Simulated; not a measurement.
# 1T-NiO2 bilayer (AA) in a perpendicular field, part 4 of 4

What dipole does a perpendicular field induce in the 1T-NiO2 bilayer (AA), and does the gap follow? A positive field points along +c.

Plane-wave DFT, r2SCAN-D4, built-in PAW (the session's first sound run).

So far. Step 17 (Same geometry, cutoff 420 eV, functional PBE (run 2)): The dipole is -0.0241 e·Å. Step 18 (Response at this level): The induced dipole is that of a conductor 6.53 Å thick.

## 19. Same geometry, cutoff 500 eV, functional r2SCAN

This step: plane-wave DFT, r2SCAN, built-in PAW.

The geometry is kept and the functional is r2SCAN; other changes against the main runs: SCF threshold 1.0e-10 → 1.0e-09 eV, k-mesh 18×18×1 → 12×12×1 and no dispersion term, which doesn't act on the electrons.

input.yaml

```yaml
crystal:
  lattice:
    - [2.7733574776, 0.0, 0.0]
    - [-1.3866787388, 2.4017980294, 0.0]
    - [0.0, 0.0, 24.2980209583]
  atoms:
    - { symbol: O, position: [0.6666666667, 0.3333333333, 0.3704005365] }
    - { symbol: Ni, position: [0.0, 0.0, 0.4091035948] }
    - { symbol: O, position: [0.3333333333, 0.6666666667, 0.4477261132] }
    - { symbol: O, position: [0.6666666667, 0.3333333333, 0.5522738868] }
    - { symbol: Ni, position: [0.0, 0.0, 0.5908964052] }
    - { symbol: O, position: [0.3333333333, 0.6666666667, 0.6295994635] }
kpoints:
  mp_grid: { grid: [12, 12, 1] }
hamiltonian:
  xc: r2scan
scf:
  occupations: { method: fermi_dirac, width: 0.02585 }
  convergence: { dr2_threshold: 1.0e-09 }
efield:
  axis: 3
  dipole_correction: true
  ramp_position: 0.9325
  ramp_width: 0.135
  amplitude: 0.1
output:
  write_potential: true
  write_density: true
  volumetric_format: npy
```

Launch:

```sh
> dft run input.yaml --threads 4 --pin off --max-ram 6144MiB --backend cpu --events-out ev --progress --plain --runs-dir out
```

Numbers of over 12 decimals in the logs are rounded to 6 here.

The log of the run:

```text
[...]
Crystal: 6 atoms, lattice volume = 161.850 Å³
Basis set: ecut = 500 eV, 4085 PW (Γ), exchange–correlation on 96×96×720 points (64 copies of the dense FFT grid, shifted against one another)
Bands: 36, of which v1, the nominal top of the filled ones, is band 30 counted from 1 (29 counted from 0)
Symmetry: 6 space group operations
k-points: 19 of 144 (time reversal used)
[...]
k-point 0: bands = [... 26 lower, -3.4938, -3.4938, -3.0611, -2.7767, 0.0760, 0.0760, 0.1911, 0.1911, ... 2 higher]
  k-point 1: bands = [... 26 lower, -3.4190, -3.4066, -2.9706, -2.6726, -0.1617, -0.0497, 0.0253, 0.1415, ... 2 higher]
  k-point 2: bands = [... 26 lower, -3.3146, -3.2077, -2.9666, -2.6685, -0.7015, -0.5747, -0.0772, 0.0416, ... 2 higher]
  k-point 18: bands = [... 26 lower, -3.6386, -3.6378, -3.5050, -3.4930, -0.7509, -0.7421, -0.5287, -0.5219, ... 2 higher]
[key lines of the parts left out:]
SCF converged after 19 iterations
Free energy (F): -13959.783383 eV
Fermi energy:    -1.878158 eV
Dipole field:    D = 0.026046 V/Å  (p = 0.023296 e·Å, saw-weighted, corrected)
```

The job ended after 14 s (4 threads of Arm Neoverse V1, shared host; peak memory 0.81 GiB).

The dipole is 0.0233 e·Å.

## 20. Same geometry, cutoff 500 eV, functional r2SCAN (run 2)

The same run in the opposite field.

input.yaml, as its differences from that of step 19:

```diff
@@ -24,3 +24,3 @@
   ramp_width: 0.135
-  amplitude: 0.1
+  amplitude: -0.1
 output:
```

The log of the run:

```text
[...]
Crystal: 6 atoms, lattice volume = 161.850 Å³
Basis set: ecut = 500 eV, 4085 PW (Γ), exchange–correlation on 96×96×720 points (64 copies of the dense FFT grid, shifted against one another)
Bands: 36, of which v1, the nominal top of the filled ones, is band 30 counted from 1 (29 counted from 0)
Symmetry: 6 space group operations
k-points: 19 of 144 (time reversal used)
[...]
k-point 0: bands = [... 26 lower, -3.4938, -3.4938, -3.0611, -2.7767, 0.0760, 0.0760, 0.1911, 0.1911, ... 2 higher]
  k-point 1: bands = [... 26 lower, -3.4190, -3.4066, -2.9706, -2.6726, -0.1617, -0.0497, 0.0253, 0.1416, ... 2 higher]
  k-point 2: bands = [... 26 lower, -3.3145, -3.2077, -2.9666, -2.6685, -0.7015, -0.5747, -0.0772, 0.0416, ... 2 higher]
  k-point 18: bands = [... 26 lower, -3.6386, -3.6378, -3.5050, -3.4930, -0.7509, -0.7422, -0.5287, -0.5219, ... 2 higher]
[key lines of the parts left out:]
SCF converged after 18 iterations
Free energy (F): -13959.783383 eV
Fermi energy:    -1.878160 eV
Dipole field:    D = -0.026047 V/Å  (p = -0.023298 e·Å, saw-weighted, corrected)
```

Wall time 12 s (4 threads); peak memory 0.81 GiB.

The dipole is -0.0233 e·Å.

## 21. Response at this level

This step: plane-wave DFT, r2SCAN, built-in PAW; response to a field along the normal, atoms held.

The induced dipole is that of a conductor 6.33 Å thick.

## 22. Same geometry, cutoff 420 eV, functional HSE06

This step: plane-wave DFT, HSE06, built-in PAW.

The geometry is kept and the functional is HSE06; other changes against the main runs: SCF threshold 1.0e-10 → 1.0e-09 eV, cutoff 500 → 420, k-mesh 18×18×1 → 12×12×1 and no dispersion term, which doesn't act on the electrons.

input.yaml, as its differences from that of step 20:

```diff
@@ -15,3 +15,3 @@
 hamiltonian:
-  xc: r2scan
+  xc: hse06
 scf:
@@ -24,3 +24,3 @@
   ramp_width: 0.135
-  amplitude: -0.1
+  amplitude: 0.1
 output:
```

The log of the run:

```text
[...]
Crystal: 6 atoms, lattice volume = 161.850 Å³
Basis set: ecut = 420 eV, 3177 PW (Γ)
Bands: 36, of which v1, the nominal top of the filled ones, is band 30 counted from 1 (29 counted from 0)
Symmetry: 6 space group operations
k-points: 19 of 144 (time reversal used)
[...]
k-point 0: bands = [... 26 lower, -4.2315, -4.0916, -4.0916, -4.0049, 0.4349, 0.4349]
  k-point 1: bands = [... 26 lower, -4.2423, -4.1711, -4.1015, -3.8062, 0.1711, 0.3084]
  k-point 2: bands = [... 26 lower, -4.3157, -4.1961, -4.1569, -3.6884, -0.4086, -0.2535]
  k-point 18: bands = [... 26 lower, -5.3281, -5.3279, -5.1483, -5.1286, -0.3597, -0.3497]
  guard bands above this table: 4 of the run's 36 bands. The solve was not asked for them (output.publish_guard_bands: true or output.eigenvalues: true publishes all)
[key lines of the parts left out:]
Free energy (F): -13938.078736 eV
Fermi energy:    -2.244530 eV
Dipole field:    D = 0.024859 V/Å  (p = 0.022234 e·Å, saw-weighted, corrected)
```

Elapsed: 92 s, on 4 threads; peak memory 4.2 GiB; 5.9 min of CPU time.

The dipole is 0.0222 e·Å.

## 23. Same geometry, cutoff 420 eV, functional HSE06 (run 2)

The same run in the opposite field.

input.yaml, as its differences from that of step 22:

```diff
@@ -24,3 +24,3 @@
   ramp_width: 0.135
-  amplitude: 0.1
+  amplitude: -0.1
 output:
```

The log of the run:

```text
[...]
Crystal: 6 atoms, lattice volume = 161.850 Å³
Basis set: ecut = 420 eV, 3177 PW (Γ)
Bands: 36, of which v1, the nominal top of the filled ones, is band 30 counted from 1 (29 counted from 0)
Symmetry: 6 space group operations
k-points: 19 of 144 (time reversal used)
[...]
--- Band table (eV; the first three rows and the last of 19) ---
  k-point 0: bands = [... 26 lower, -4.2315, -4.0916, -4.0916, -4.0049, 0.4349, 0.4349]
  k-point 1: bands = [... 26 lower, -4.2423, -4.1711, -4.1015, -3.8062, 0.1711, 0.3084]
  k-point 2: bands = [... 26 lower, -4.3157, -4.1961, -4.1569, -3.6884, -0.4086, -0.2535]
  k-point 18: bands = [... 26 lower, -5.3281, -5.3279, -5.1483, -5.1286, -0.3597, -0.3497]
[...]
[key lines of the parts left out:]
Free energy (F): -13938.078736 eV
Fermi energy:    -2.244526 eV
Dipole field:    D = -0.024849 V/Å  (p = -0.022226 e·Å, saw-weighted, corrected)
```

It took 92 s on 4 threads; peak memory 4.2 GiB; 5.9 min of CPU time.

The dipole is -0.0222 e·Å.

## 24. Side by side

Times are for 4 threads of Arm Neoverse V1, shared host. The series side by side:

```
no.  functional     field  dipole along the normal (e·Å)   time  memory (GiB)
  1         lda   0.1 V/Å                        0.02440  6.5 s          0.45
  2         lda  -0.1 V/Å                       -0.02441  6.4 s          0.45
  3         pbe   0.1 V/Å                        0.02406  6.3 s          0.46
  4         pbe  -0.1 V/Å                       -0.02405  6.4 s          0.46
  5      r2scan   0.1 V/Å                        0.02330   14 s          0.81
  6      r2scan  -0.1 V/Å                       -0.02330   12 s          0.81
  7       hse06   0.1 V/Å                        0.02223   92 s           4.2
  8       hse06  -0.1 V/Å                       -0.02223   92 s           4.2
```

## 25. Response at this level

This step: plane-wave DFT, HSE06, built-in PAW; response to a field along the normal, atoms held.

The induced dipole is that of a conductor 6.04 Å thick.

## 26. A changed input

This step: plane-wave DFT, r2SCAN-D4, built-in PAW.

A run with a changed input: it repeats the earlier run at 0.03 V/Å with scf.occupations.method from fermi_dirac to gaussian and scf.occupations.width from 0.02585 to 0.3.

input.yaml, the sections that differ from step 23:

```yaml
kpoints:
  mp_grid: { grid: [18, 18, 1] }
  band_path:
    path: [[0, 0, 0], [0.5, 0, 0], [0.33333333, 0.33333333, 0], [0, 0, 0]]
    npoints: 16
hamiltonian:
  xc: r2scan
  dispersion: d4
scf:
  occupations: { method: gaussian, width: 0.3 }
  convergence: { dr2_threshold: 1.0e-10 }
efield:
  axis: 3
  dipole_correction: true
  ramp_position: 0.97
  ramp_width: 0.06
  amplitude: 0.03
# crystal, output: as in step 23
```

The log of the run:

```text
[...]
Crystal: 6 atoms, lattice volume = 161.850 Å³
Basis set: ecut = 500 eV, 4085 PW (Γ), exchange–correlation on 96×96×720 points (64 copies of the dense FFT grid, shifted against one another)
Bands: 36, of which v1, the nominal top of the filled ones, is band 30 counted from 1 (29 counted from 0)
Symmetry: 6 space group operations
k-points: 37 of 324 (time reversal used)
[...]
SCF iter   1: F=—  HF=-13959.981419 eV  |F-HF|=—  |Δ(HF+E_count)|=         —  Δρ=1.85e-2  dr2=4.35e-1  dr2_τ=3.03e-1  ethr=1.77e-3  p=0.000 e·Å  D=8.79e-14 V/Å  ΔV_dip=-0.00 eV  dr2_dipole=1.66e-3  V_vac-E_F(+/−)=7.92/7.25 eV  ⟨swp⟩=7.3  Hψ=6252  notcnv=0
[...]
SCF iter  18: F=-13960.161967 eV  HF=-13960.161967 eV  |F-HF|=9.46e-11  |Δ(HF+E_count)|=   1.15e-9  Δρ=2.58e-7  dr2=7.55e-11  dr2_τ=2.72e-12  ethr=1.00e-12  p=0.007 e·Å  D=7.82e-3 V/Å  ΔV_dip=-0.19 eV  dr2_dipole=3.87e-14  V_vac-E_F(+/−)=7.99/7.52 eV  ⟨swp⟩=6.0  Hψ=4797  notcnv=0
SCF 1 converged in 18 iterations: F = -13960.161967 eV  dr2 = 7.55e-11
[...]
SCF converged after 18 iterations
Free energy (F): -13960.161967 eV
[...]
Internal energy: -13960.161923 eV  (E = F + TS)
E sigma→0 (E₀):  -13960.161945 eV
Entropy (-TS):   -0.000044 eV (-0.007 meV/atom)
Fermi energy:    -1.875028 eV
Dipole field:    D = 0.007816 V/Å  (p = 0.006991 e·Å, saw-weighted, corrected)
Work function:   not extracted (applied field tilts the vacuum); planar V_es + V_field profile in the machine report
[...]
--- Band table (eV; the first three rows and the last of 37) ---
  k-point 0: bands = [... 26 lower, -3.5285, -3.5285, -3.0555, -2.7843, 0.1103, 0.1103, 0.1571, 0.1571, ... 2 higher]
  k-point 1: bands = [... 26 lower, -3.4845, -3.4831, -2.9997, -2.7232, 0.0017, 0.0451, 0.0862, 0.1344, ... 2 higher]
  k-point 2: bands = [... 26 lower, -3.3979, -3.3448, -2.9465, -2.6516, -0.2865, -0.2528, 0.0251, 0.0764, ... 2 higher]
  k-point 36: bands = [... 26 lower, -3.6148, -3.6135, -3.5250, -3.5204, -0.7346, -0.7316, -0.5396, -0.5372, ... 2 higher]
```

It took 26 s on 4 threads; peak memory 0.92 GiB.

| quantity | this run | earlier run | difference |
| --- | --- | --- | --- |
| dipole along the normal (e·Å) | 0.006991 | 0.006989 | 1.9e-6 |
| gap along the path (eV) | 1.505 | 1.505 | 1.1e-5 |
| smallest direct gap along the path (eV) | 1.792 | 1.792 | 1.1e-5 |

Nothing in the table moves by 0.01 in its unit (for the dipole 0.5 % and 5e-5 e·Å). The run took 18 SCF cycles against 17.

The change did no harm here.

## 27. A changed input

Another changed input: it repeats the earlier run at 0.03 V/Å with accuracy to low.

input.yaml, as its differences from that of step 26:

```diff
@@ -21,3 +21,3 @@
 scf:
-  occupations: { method: gaussian, width: 0.3 }
+  occupations: { method: fermi_dirac, width: 0.02585 }
   convergence: { dr2_threshold: 1.0e-10 }
@@ -33 +33,2 @@
   volumetric_format: npy
+accuracy: low
```

The log of the run:

```text
settings of this run that can trade accuracy for cost: accuracy: low. Do not mix this run's numbers with those of runs without the same settings; the input reference describes each key
[...]
Crystal: 6 atoms, lattice volume = 161.850 Å³
Basis set: ecut = 500 eV, 4085 PW (Γ), exchange–correlation on 72×72×540 points (27 copies of the dense FFT grid, shifted against one another)
Bands: 36, of which v1, the nominal top of the filled ones, is band 30 counted from 1 (29 counted from 0)
Symmetry: 6 space group operations
k-points: 37 of 324 (time reversal used)
[...]
SCF iter   1: F=—  HF=-13959.981453 eV  |F-HF|=—  |Δ(HF+E_count)|=         —  Δρ=1.85e-2  dr2=4.36e-1  dr2_τ=3.03e-1  ethr=1.77e-3  p=0.000 e·Å  D=8.79e-14 V/Å  ΔV_dip=-0.00 eV  dr2_dipole=1.65e-3  V_vac-E_F(+/−)=7.92/7.26 eV  ⟨swp⟩=9.8  Hψ=6824  notcnv=0
[...]
SCF iter  18: F=-13960.161976 eV  HF=-13960.161976 eV  |F-HF|=1.40e-10  |Δ(HF+E_count)|=  1.64e-10  Δρ=1.10e-7  dr2=1.64e-11  dr2_τ=6.01e-13  ethr=1.00e-12  p=0.007 e·Å  D=7.81e-3 V/Å  ΔV_dip=-0.19 eV  dr2_dipole=2.48e-14  V_vac-E_F(+/−)=8.00/7.52 eV  ⟨swp⟩=13.6  Hψ=4495  notcnv=0
SCF 1 converged in 18 iterations: F = -13960.161976 eV  dr2 = 1.64e-11
[...]
SCF converged after 18 iterations
Free energy (F): -13960.161976 eV
[...]
Internal energy: -13960.161976 eV  (E = F + TS)
E sigma→0 (E₀):  -13960.161976 eV
Fermi energy:    -1.880931 eV
Dipole field:    D = 0.007812 V/Å  (p = 0.006988 e·Å, saw-weighted, corrected)
Work function:   not extracted (applied field tilts the vacuum); planar V_es + V_field profile in the machine report
[...]
--- Band table (eV; the first three rows and the last of 37) ---
  k-point 0: bands = [... 26 lower, -3.5284, -3.5284, -3.0555, -2.7843, 0.1102, 0.1102, 0.1571, 0.1571, ... 2 higher]
  k-point 1: bands = [... 26 lower, -3.4845, -3.4831, -2.9997, -2.7232, 0.0016, 0.0451, 0.0862, 0.1344, ... 2 higher]
  k-point 2: bands = [... 26 lower, -3.3978, -3.3448, -2.9465, -2.6515, -0.2865, -0.2528, 0.0250, 0.0764, ... 2 higher]
  k-point 36: bands = [... 26 lower, -3.6148, -3.6136, -3.5250, -3.5204, -0.7346, -0.7316, -0.5396, -0.5372, ... 2 higher]
[...]
```

The job ended after 25 s (4 threads; peak memory 0.78 GiB).

| quantity | this run | earlier run | difference |
| --- | --- | --- | --- |
| dipole along the normal (e·Å) | 0.006988 | 0.006989 | -1.5e-6 |
| gap along the path (eV) | 1.505 | 1.505 | 0 |
| smallest direct gap along the path (eV) | 1.792 | 1.792 | -1.0e-6 |
| gap on the k-mesh (eV) | 1.508 | 1.508 | -4.2e-7 |

Nothing in the table moves by 0.01 in its unit (for the dipole 0.5 % and 5e-5 e·Å). The run took 18 SCF cycles against 17.

The change did no harm here.

## 28. Summary of results

```json
{
 "gap without field": "1.51 eV",
 "ionisation energy, upper face": "8.54 eV",
 "electron affinity, upper face": "7.03 eV",
 "equivalent conductor thickness, atoms held": "6.33 Å",
 "equivalent conductor thickness, atoms relaxed": "6.38 Å",
 "equivalent conductor thickness, LDA": "6.63 Å",
 "equivalent conductor thickness, PBE": "6.53 Å",
 "equivalent conductor thickness, r2SCAN": "6.33 Å",
 "equivalent conductor thickness, HSE06": "6.04 Å"
}
```

The induced dipole equals that of a perfect conductor 6.33 Å thick, while the outer atoms lie 6.30 Å apart; an out-of-plane ε follows only once a thickness t is chosen, by 1 − 1/ε = 6.33 Å / t. The gap goes from 1.51 eV to 1.41 eV at -0.25 V/Å. Letting the atoms follow the field adds 0.05 Å to the equivalent conductor thickness: the ionic part of the response. Across the functionals the thickness runs from 6.04 to 6.63 Å; those runs use a coarser k-mesh, so they are to be compared with each other. With the field reversed the gap is 1.41 eV at 0.25 V/Å. Semilocal functionals give gaps that are too small, and excitons are not included. The main runs have no spin polarisation; a magnetic state could lie lower and would change these results.

[Logs are printed without paths, hosts, clocks, repeated set-up lines and the standing remarks that a program may print on its own settings, such as how far it seeks lower states.]

[Hosts, paths, dates, database ids (printed as entryN), source tags and the programs' standing remarks are cut or masked in the printed files.]

[Maps of the electrostatic potential energy from the program leave out the sawtooth potential of an applied field or a dipole correction, so their vacuum need not be flat; planar profiles and work functions include it.]
